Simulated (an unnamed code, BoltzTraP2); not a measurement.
# Band extrema and thermoelectric coefficients of LiBeH3 (invented, perovskite type)

Aim: where do the bands of LiBeH3 (invented, perovskite type) have their extrema, how heavy are electrons and holes, and what Seebeck coefficient follows?

Method: DFT PBEsol, scalar-relativistic, plane waves, PAW, in the unnamed code.

**1. Starting point**

It takes space group Pm-3m (No. 221, cubic). The conventional cell has a = 3.700 Å, b = 3.700 Å, c = 3.700 Å, α = 90.00°, β = 90.00°, γ = 90.00°. Nearest to Li lie 12 H at 2.62 Å. Be has 6 H at 1.85 Å nearest. H has 2 Be at 1.85 Å nearest. Farther neighbours are not listed.

**2. A first look on a coarse mesh**

A coarse mesh with broad smearing shows cheaply whether there is a gap and how far the cell is from rest. The later settings follow from it.

The input, input.yaml:

```yaml
crystal:
  lattice:
    - [3.7, 0.0, 0.0]
    - [0.0, 3.7, 0.0]
    - [0.0, 0.0, 3.7]
  atoms:
    - { symbol: Li, position: [0.0, 0.0, 0.0] }
    - { symbol: Be, position: [0.5, 0.5, 0.5] }
    - { symbol: H, position: [0.5, 0.5, 0.0] }
    - { symbol: H, position: [0.5, 0.0, 0.5] }
    - { symbol: H, position: [0.0, 0.5, 0.5] }
kpoints:
  mp_grid: { grid: [6, 6, 6] }
hamiltonian:
  xc: pbesol
scf:
  occupations: { method: gaussian, width: 0.1 }
output:
  forces: true
  stress: true
  eigenvalues: true
```

Command:

```sh
$ dft run input.yaml --threads 4 --pin off --max-ram 9216MiB --backend cpu --events-out ev --progress --plain --runs-dir out
```

Numbers of over 12 decimals in the logs are rounded to 6 here.

Log:

```text
Engine: dft, x86_64-unknown-linux-gnu
Pseudopotentials: kind: paw
Pseudopotential: Li, paw, valence charge 3, recommended cutoff 420 eV (normal), Li.paw
Pseudopotential: Be, paw, valence charge 2, recommended cutoff 420 eV (normal), Be.paw
Pseudopotential: H, paw, valence charge 1, recommended cutoff 420 eV (normal), H.paw
Functional definition: PBEsol
  exchange = pbesol_x
  correlation = pbesol_c
Crystal: 5 atoms, lattice volume = 50.653 Å³
Basis set: ecut = 420 eV, 1021 PW (Γ), exchange–correlation on 50×50×50 points (8 copies of the dense FFT grid, shifted against one another)
Bands: 9, of which v1, the nominal top of the filled ones, is band 4 counted from 1 (3 counted from 0)
Symmetry: 48 space group operations
Space group: Pm-3m (ITA 221), of the structure as read, at distance tolerance 3.7e-5 Å
k-points: 20 of 216
Non-local potential: Li, projectors of the file, l = 0: 3, l = 1: 2, l = 2: 1
Non-local potential: Be, projectors of the file, l = 0: 2, l = 1: 2, l = 2: 1
Non-local potential: H, projectors of the file, l = 0: 2, l = 1: 1
PAW form: soft (Blöchl's): semilocal exchange-correlation on the pseudo side does not see the compensation charge
PAW frozen core: Be, regenerated for the run's functional, and the local potential with it (the file was generated under x = pbe(κ = 0.804, μ = 0.219515), c = pbe(β = 0.066725))
PAW one-centre angular grid: Li, 110 points (default); XC on 64 Gauss nodes
PAW one-centre angular grid: Be, 110 points (default); XC on 64 Gauss nodes
PAW one-centre angular grid: H, 110 points (default); XC on 64 Gauss nodes
Initial density: superposition of atomic densities (neutral atoms: chi_scale 0, normalization atom), corrected by the library's trained network
Initial wavefunctions: pseudopotential atomic-orbital guess
Functional: x = pbesol(κ = 0.804, μ = 0.123457), c = pbesol(β = 0.046)
SCF iter   1: F=—  HF=-339.746699 eV  |F-HF|=—  |Δ(HF+E_count)|=         —  Δρ=3.06e-3  dr2=3.31e-3  ethr=1.77e-3  ⟨swp⟩=5.3  Hψ=1241  notcnv=0
preconditioner: auto → none  [insulator: Δε(μ)=0.145 eV  Ē_g=8.928 eV  σ=0.100 eV  W_gap=0.66  n_scr=6 (ndim 8)  ℏωp=12.8 eV  f_vac=0.000  D(μ)=0.11/eV (n_scr^D=0)  ε∞_Penn≈3.0]
SCF iter   2: F=—  HF=-339.745531 eV  |F-HF|=—  |Δ(HF+E_count)|=   1.17e-3  Δρ=1.04e-3  dr2=3.53e-4  ethr=4.14e-5  ⟨swp⟩=1.1  Hψ=341  notcnv=0
SCF iter   3: F=—  HF=-339.745382 eV  |F-HF|=—  |Δ(HF+E_count)|=   1.49e-4  Δρ=7.94e-5  dr2=2.01e-6  ethr=4.41e-6  ⟨swp⟩=2.9  Hψ=241  notcnv=0
SCF iter   4: F=—  HF=-339.745333 eV  |F-HF|=—  |Δ(HF+E_count)|=   4.87e-5  Δρ=1.41e-5  dr2=4.41e-8  ethr=2.52e-8  ⟨swp⟩=2.0  Hψ=242  notcnv=0
iter 5 did not close the SCF: its close was put off for the readings that it lacked (scf_convergence_deferred on its scf_iter line)
SCF iter   5: F=-339.745334 eV  HF=-339.745334 eV  |F-HF|=3.92e-9  |Δ(HF+E_count)|=   1.53e-7  Δρ=2.02e-6  dr2=2.60e-9  ethr=5.52e-10  ⟨swp⟩=2.0  Hψ=222  notcnv=0
SCF iter   6: F=-339.745334 eV  HF=-339.745334 eV  |F-HF|=3.06e-11  |Δ(HF+E_count)|=   4.44e-9  Δρ=2.97e-7  dr2=1.98e-11  ethr=3.25e-11  ⟨swp⟩=3.0  Hψ=719  notcnv=0
SCF 1 converged in 6 iterations: F = -339.745334 eV  dr2 = 1.98e-11
  greatest PAW one-centre occupation: 0.999 electrons in one spin orbital (limit 2), on the Li atom at site 0 (counted from 0), in its partial waves of l = 0
SCF converged after 6 iterations
Free energy (F): -339.745334 eV
Harris-Foulkes:  -339.745334 eV  (|F-HF|=3.06e-11)
Internal energy: -339.744907 eV  (E = F + TS)
E sigma→0 (E₀):  -339.745120 eV
Entropy (-TS):   -0.000427 eV (-0.085 meV/atom)
Fermi energy:    1.171684 eV
--- Per-component energies (eV) ---
  E_band       = -108.016482
  E_kinetic    = 72.388766
  E_local      = -162.304398  (includes V_loc(G=0)·N_el)
  E_nonlocal   = -26.173829
  E_hartree    = 43.077500
  E_xc         = -52.639076
  E_vxc        = -63.811607  (∫ρ·V_xc dr)
  E_paw        = -77.592215  (= ΣΔE_a)
  E_vpaw       = -14.267267  (= ΣTr[D̂ρ^β])
  E_aug_tail   = -0.003140  (compensation charges beyond the density's cutoff)
  E_ewald      = -136.508047
  E_core_change = 0.009531  (= ΣΔE_core)
  E_smearing   = -0.000427  (= −TS)
  E_closure    = -0.000000  (closes the sum)
  Σ components = -339.745334   (vs F -339.745334, Δ=0.00e0)
--- Forces (eV/Å), atoms counted from 1 ---
  atom   1  Li    -0.00000000     0.00000000     0.00000000
  atom   2  Be     0.00000000     0.00000000     0.00000000
  atom   3  H     -0.00000000     0.00000000     0.00000000
  atom   4  H     -0.00000000    -0.00000000     0.00000000
  atom   5  H      0.00000000     0.00000000    -0.00000000
  max |Σ_I F_I| component: 8.42e-31 eV/Å
--- Stress (GPa, compression-positive) ---
      -14.314293       0.000000      -0.000000
        0.000000     -14.314293       0.000000
        0.000000       0.000000     -14.314293
  P = ⅓ Tr σ = -14.3143 GPa (-143.143 kbar)
--- Band table (eV; the first three rows and the last of 20) ---
  k-point 0: bands = ["-45.5836", "-6.8014", "0.6410", "0.6410", "3.5858", "3.5858", "3.5858", "7.7485", "11.3448"]
  k-point 1: bands = ["-45.5834", "-6.5725", "-0.7540", "0.7387", "3.8138", "3.8138", "4.9624", "8.2455", "10.3086"]
  k-point 2: bands = ["-45.5831", "-5.9214", "-2.6512", "0.9487", "4.4062", "4.4062", "6.4120", "8.9026", "9.0306"]
  k-point 19: bands = ["-45.5819", "-2.3884", "-2.3884", "-2.3884", "1.2339", "3.7206", "3.7206", "3.7206", "8.0584"]
```

Elapsed: 4.4 s, on 4 threads of Intel Xeon Platinum 8259CL at 2.50GHz (Skylake/Cascade Lake), shared host; peak memory 0.34 GiB.

In the SCF lines HF is the Harris–Foulkes energy and dr2 the Hartree energy of the density residual, in eV; the loop may stop once dr2 is under the threshold and the program's other checks hold. Hψ counts applications of the Hamiltonian.

Numbers from this step:

```yaml
free_energy: -339.7453 eV
energy_at_zero_smearing: -339.7451 eV
pressure: -14.31 GPa
energy_per_atom: -67.9490 eV
volume_per_atom: 10.13 Å³
vbm_k: 0, 0, -0.5
cbm_k: -0.5, -0.5, -0.5
gap_on_the_ground_state_mesh: 0.1712 eV
direct_gap_on_the_ground_state_mesh: 2.945 eV
```

The cell starts stretched (-14.3 GPa), and the mesh shows a gap of 0.17 eV.

**3. Rough relaxation**

The start is far from rest, so a rough relaxation on the coarse mesh comes first.

input.yaml: that of step 2 with these lines changed.

```diff
@@ -21 +21,6 @@
   eigenvalues: true
+relax:
+  adjacent_minimum: "off"
+  f_tol: 0.05
+  max_steps: 80
+  cell: { stress_tol: 0.5 }
```

Log:

```text
[...]
Crystal: 5 atoms, lattice volume = 50.653 Å³
Basis set: ecut = 420 eV, 1021 PW (Γ), exchange–correlation on 50×50×50 points (8 copies of the dense FFT grid, shifted against one another)
Bands: 9, of which v1, the nominal top of the filled ones, is band 4 counted from 1 (3 counted from 0)
Symmetry: 48 space group operations
[...]
k-points: 20 of 216
[...]
SCF iter   1: F=—  HF=-339.746699 eV  |F-HF|=—  |Δ(HF+E_count)|=         —  Δρ=3.06e-3  dr2=3.31e-3  ethr=1.77e-3  ⟨swp⟩=5.3  Hψ=1241  notcnv=0
[...]
SCF iter   6: F=-339.745334 eV  HF=-339.745334 eV  |F-HF|=3.06e-11  |Δ(HF+E_count)|=   4.44e-9  Δρ=2.97e-7  dr2=1.98e-11  ethr=3.25e-11  ⟨swp⟩=3.0  Hψ=719  notcnv=0
SCF 1 converged in 6 iterations: F = -339.745334 eV  dr2 = 1.98e-11
[...]
relax step   1: F+E_penalty+E_count = -339.74533361 eV  Δ(F+E_penalty+E_count) = +0.000e0 eV  max|allowed force component| = 8.357e-31 eV/Å  Δτ_max = 0.0000 Å  P = -14.314 GPa  Ω = 50.653 Å³  (6 SCF iters, dr2 threshold 1.00e-7 eV, accepted)
Crystal: 5 atoms, lattice volume = 43.600 Å³
Basis set: ecut = 420 eV, 847 PW (Γ), exchange–correlation on 50×50×50 points (8 copies of the dense FFT grid, shifted against one another)
[...]
iter 1 solved again at ethr=3.31e-4 eV; its pass at ethr=3.10e-3 eV (dr2=2.64e-2 eV) is discarded
[...]
SCF iter   5: F=-340.346060 eV  HF=-340.346060 eV  |F-HF|=1.22e-9  |Δ(HF+E_count)|=   2.90e-8  Δρ=2.62e-6  dr2=2.01e-9  ethr=2.22e-9  ⟨swp⟩=1.9  Hψ=551  notcnv=0
SCF 2 converged in 5 iterations: F = -340.346060 eV  dr2 = 2.01e-9
relax step   2: F+E_penalty+E_count = -340.34605989 eV  Δ(F+E_penalty+E_count) = -6.007e-1 eV  max|allowed force component| = 2.523e-31 eV/Å  Δτ_max = 0.0000 Å  P = -12.452 GPa  Ω = 43.600 Å³  energy of the carried Pulay correction = +4.360e-3 eV  (5 SCF iters, dr2 threshold 5.00e-7 eV, accepted)
Crystal: 5 atoms, lattice volume = 37.235 Å³
Basis set: ecut = 420 eV, 739 PW (Γ), exchange–correlation on 50×50×50 points (8 copies of the dense FFT grid, shifted against one another)
[...]
SCF iter   5: F=-340.772914 eV  HF=-340.772914 eV  |F-HF|=3.40e-10  |Δ(HF+E_count)|=   1.12e-8  Δρ=2.05e-6  dr2=1.50e-9  ethr=1.40e-9  ⟨swp⟩=1.9  Hψ=530  notcnv=0
SCF 3 converged in 5 iterations: F = -340.772914 eV  dr2 = 1.50e-9
relax step   3: F+E_penalty+E_count = -340.77291385 eV  Δ(F+E_penalty+E_count) = -4.269e-1 eV  max|allowed force component| = 7.313e-32 eV/Å  Δτ_max = 0.0000 Å  P = -8.228 GPa  Ω = 37.235 Å³  energy of the carried Pulay correction = +8.900e-3 eV  (5 SCF iters, dr2 threshold 5.00e-7 eV, accepted)
[...]
relax step   4: F+E_penalty+E_count = -340.94199956 eV  Δ(F+E_penalty+E_count) = -1.691e-1 eV  max|allowed force component| = 1.752e-30 eV/Å  Δτ_max = 0.0000 Å  P = +0.021 GPa  Ω = 31.521 Å³  energy of the carried Pulay correction = +1.357e-2 eV  (5 SCF iters, dr2 threshold 5.00e-7 eV, accepted)
Basis set: ecut = 420 eV, 619 PW (Γ), exchange–correlation on 48×48×48 points (8 copies of the dense FFT grid, shifted against one another)
[...]
SCF iter   4: F=-340.936784 eV  HF=-340.936784 eV  |F-HF|=6.83e-11  |Δ(HF+E_count)|=   1.52e-8  Δρ=4.23e-7  dr2=1.29e-11  ethr=3.70e-11  ⟨swp⟩=1.9  Hψ=523  notcnv=0
SCF 5 converged in 4 iterations: F = -340.936784 eV  dr2 = 1.29e-11
relax step   5: F+E_penalty+E_count = -340.93678393 eV  Δ(F+E_penalty+E_count) = +5.216e-3 eV  max|allowed force component| = 1.065e-30 eV/Å  Δτ_max = 0.0000 Å  P = -0.087 GPa  Ω = 31.521 Å³  stress off target by 8.65e-2 GPa  SCF on the basis re-selected at this cell (its energy is not comparable with the rows above)  (4 SCF iters)
basis re-selected at this cell: Δ(F+E_penalty+E_count) = +5.216e-3 eV, ΔP = -0.108 GPa vs the last step (what re-selecting the basis moved, of the pressure what is left beyond the Pulay correction that the steps carried, after the strain that the cell walked since its last selection, with what the two solves' SCF thresholds leave and, on support functions, any second-order correction that the steps lacked; it is no measure of the basis error at this ecutwfc). The dense FFT grid was sized anew with the basis: this SCF ran on 24×24×24 points, the steps before it on 25×25×25, so part of this shift can come from that change (see relax.cell in the input reference). [rest of the remark cut]
SCF converged after 4 iterations
Free energy (F): -340.936784 eV
[...]
Internal energy: -340.936784 eV  (E = F + TS)
E sigma→0 (E₀):  -340.936784 eV
Fermi energy:    4.901450 eV
[...]
--- Stress (GPa, compression-positive) ---
       -0.086546       0.000000       0.000000
        0.000000      -0.086546      -0.000000
        0.000000      -0.000000      -0.086546
  P = ⅓ Tr σ = -0.0865 GPa (-0.865 kbar)
--- Band table (eV; the first three rows and the last of 20) ---
[...]
--- Relaxed structure (4 steps of the walk, 4 accepted, 1 SCFs on fresh bases) ---
  F+E_penalty+E_count = -340.93678393 eV   max|allowed force component| = 1.065e-30 eV/Å   (the final SCF, on the basis selected at the relaxed cell)
  cell:  # Å, volume = 31.5208 Å³
    - [3.158875, 0, 0]
    - [0, 3.158875, 0.0]
    - [0, 0.0, 3.158875]
  atoms:
    - { symbol: Li, position: [0, 0, 0] }
    - { symbol: Be, position: [0.500000, 0.500000, 0.500000] }
    - { symbol: H, position: [0.500000, 0.500000, 0] }
    - { symbol: H, position: [0.500000, 0, 0.500000] }
    - { symbol: H, position: [0, 0.500000, 0.500000] }
```

The job ended after 1.8 s (4 threads; peak memory 0.36 GiB).

Relaxation path:

| step | energy less that of the first step (eV) | largest force component (eV/Å) | pressure (GPa) | volume (Å³) |
| --- | --- | --- | --- | --- |
| 1 | 0.0000 | 0.0000 | -14.31 | 50.65 |
| 2 | -0.6007 | 0.0000 | -12.45 | 43.60 |
| 3 | -1.0276 | 0.0000 | -8.23 | 37.23 |
| 4 | -1.1967 | 0.0000 | 0.02 | 31.52 |
| 5* | -1.1914 | 0.0000 | -0.09 | 31.52 |

Relaxation steps marked * repeat the geometry before them on a plane-wave basis chosen anew for their cell, so energy and pressure can jump there.

The run keeps the 48 symmetry operations that it works with, so distortions that break them were not tested.

| cell as run | before | after | change |
| --- | --- | --- | --- |
| a (Å) | 3.700 | 3.159 | -14.6 % |
| b (Å) | 3.700 | 3.159 | -14.6 % |
| c (Å) | 3.700 | 3.159 | -14.6 % |
| volume (Å³/atom) | 10.13 | 6.30 | -37.8 % |

The relaxed structure:

```cif
data_structure
_symmetry_space_group_name_H-M 'P 1'
_symmetry_Int_Tables_number 1
_cell_length_a 3.1589
_cell_length_b 3.1589
_cell_length_c 3.1589
_cell_angle_alpha 90.000
_cell_angle_beta 90.000
_cell_angle_gamma 90.000
_cell_volume 31.52
loop_
_atom_site_label
_atom_site_type_symbol
_atom_site_fract_x
_atom_site_fract_y
_atom_site_fract_z
_atom_site_occupancy
Li1 Li 0.00000 0.00000 0.00000 1
Be2 Be 0.50000 0.50000 0.50000 1
H3 H 0.50000 0.50000 0.00000 1
H4 H 0.50000 0.00000 0.50000 1
H5 H 0.00000 0.50000 0.50000 1
```

This step gave:

```
free energy                         : -340.9368 eV
pressure                            : -0.08655 GPa
energy per atom                     : -68.1874 eV
volume per atom                     : 6.304 Å³
gap on the ground-state mesh        : 1.141 eV
direct gap on the ground-state mesh : 3.068 eV
```

The relaxation ends with a pressure of -0.09 GPa.

**4. Relaxation**

Gaps and masses hang on the geometry, which is therefore relaxed at this level first.

The input, input.yaml:

```yaml
crystal:
  lattice:
    - [3.158875, 0.0, 0.0]
    - [0.0, 3.158875, 0.0]
    - [0.0, 0.0, 3.158875]
  atoms:
    - { symbol: Li, position: [0.0, 0.0, 0.0] }
    - { symbol: Be, position: [0.5, 0.5, 0.5] }
    - { symbol: H, position: [0.5, 0.5, 0.0] }
    - { symbol: H, position: [0.5, 0.0, 0.5] }
    - { symbol: H, position: [0.0, 0.5, 0.5] }
kpoints:
  mp_grid: { grid: [8, 8, 8] }
hamiltonian:
  xc: pbesol
scf:
  occupations: { method: gaussian, width: 0.02 }
output:
  forces: true
  stress: true
  eigenvalues: true
relax:
  adjacent_minimum: "off"
  f_tol: 0.005
  max_steps: 80
  cell: { stress_tol: 0.05 }
```

Log:

```text
[...]
Crystal: 5 atoms, lattice volume = 31.521 Å³
Basis set: ecut = 420 eV, 619 PW (Γ), exchange–correlation on 48×48×48 points (8 copies of the dense FFT grid, shifted against one another)
Bands: 9, of which v1, the nominal top of the filled ones, is band 4 counted from 1 (3 counted from 0)
Symmetry: 48 space group operations
[...]
k-points: 35 of 512
[...]
--- Relaxed structure (3 steps of the walk, 3 accepted, 1 SCFs on fresh bases) ---
[...]
cell:  # Å, volume = 31.4383 Å³
    - [3.156118, 0, 0]
    - [0, 3.156118, 0.0]
    - [0, 0.0, 3.156118]
  atoms:
    - { symbol: Li, position: [0, 0, 0] }
    - { symbol: Be, position: [0.5, 0.5, 0.5] }
    - { symbol: H, position: [0.5, 0.5, 0] }
    - { symbol: H, position: [0.5, 0, 0.5] }
    - { symbol: H, position: [0, 0.5, 0.5] }
[key lines of the parts left out:]
SCF converged after 4 iterations
Free energy (F): -340.942738 eV
Fermi energy:    4.921188 eV
P = ⅓ Tr σ = -0.0021 GPa (-0.021 kbar)
```

Run time: 1.4 s. Hardware: 4 threads; peak memory 0.36 GiB.

Little changed from the start: no atom moved by 0.005 Å and no cell edge by 0.1 %.

This step gave:

| Item | Value |
| --- | --- |
| free energy | -340.9427 eV |
| pressure | -0.002061 GPa |
| energy per atom | -68.1885 eV |
| volume per atom | 6.288 Å³ |
| gap on the ground-state mesh | 1.152 eV |
| direct gap on the ground-state mesh | 3.072 eV |

**5. Tight relaxation**

The runs that follow take small differences, which need a base closer to rest than an ordinary relaxation gives.

The input, input.yaml:

```yaml
crystal:
  lattice:
    - [3.1561177112, 0.0, 0.0]
    - [0.0, 3.1561177112, 0.0]
    - [0.0, 0.0, 3.1561177112]
  atoms:
    - { symbol: Li, position: [0.0, 0.0, 0.0] }
    - { symbol: Be, position: [0.5, 0.5, 0.5] }
    - { symbol: H, position: [0.5, 0.5, 0.0] }
    - { symbol: H, position: [0.5, 0.0, 0.5] }
    - { symbol: H, position: [0.0, 0.5, 0.5] }
kpoints:
  mp_grid: { grid: [8, 8, 8] }
hamiltonian:
  xc: pbesol
scf:
  occupations: { method: fixed }
output:
  forces: true
  stress: true
  eigenvalues: true
relax:
  adjacent_minimum: "off"
  f_tol: 0.001
  max_steps: 60
  cell: { stress_tol: 0.01 }
```

Log:

```text
[...]
Crystal: 5 atoms, lattice volume = 31.438 Å³
Basis set: ecut = 420 eV, 619 PW (Γ), exchange–correlation on 48×48×48 points (8 copies of the dense FFT grid, shifted against one another)
Bands: 9, of which v1, the nominal top of the filled ones, is band 4 counted from 1 (3 counted from 0)
Symmetry: 48 space group operations
[...]
k-points: 35 of 512
[...]
--- Relaxed structure (1 steps of the walk, 1 accepted, 1 SCFs on fresh bases) ---
[...]
cell:  # Å, volume = 31.4383 Å³
    - [3.1561177112, 0.0, 0.0]
    - [0.0, 3.1561177112, 0.0]
    - [0.0, 0.0, 3.1561177112]
  atoms:
    - { symbol: Li, position: [0.0, 0.0, 0.0] }
    - { symbol: Be, position: [0.5, 0.5, 0.5] }
    - { symbol: H, position: [0.5, 0.5, 0.0] }
    - { symbol: H, position: [0.5, 0.0, 0.5] }
    - { symbol: H, position: [0.0, 0.5, 0.5] }
[key lines of the parts left out:]
SCF converged after 4 iterations
Free energy (F): -340.942738 eV
Fermi energy:    4.344854 eV
P = ⅓ Tr σ = -0.0021 GPa (-0.021 kbar)
```

Wall time 0.84 s (4 threads); peak memory 0.35 GiB; 2.3 s of CPU time.

Little changed from the start: no atom moved by 0.005 Å and no cell edge by 0.1 %.

Numbers from this step:

```yaml
pressure: -0.002051 GPa
```

(Part 1 of 3 ends here.)

[Launcher and loader lines and one remark on files are left out of these logs.]

[Logs are printed without paths, hosts, clocks, repeated set-up lines and the standing remarks that a program may print on its own settings, such as how far it seeks lower states.]

[Hosts, paths, dates, database ids (printed as entryN), source tags and the programs' standing remarks are cut or masked in the printed files.]
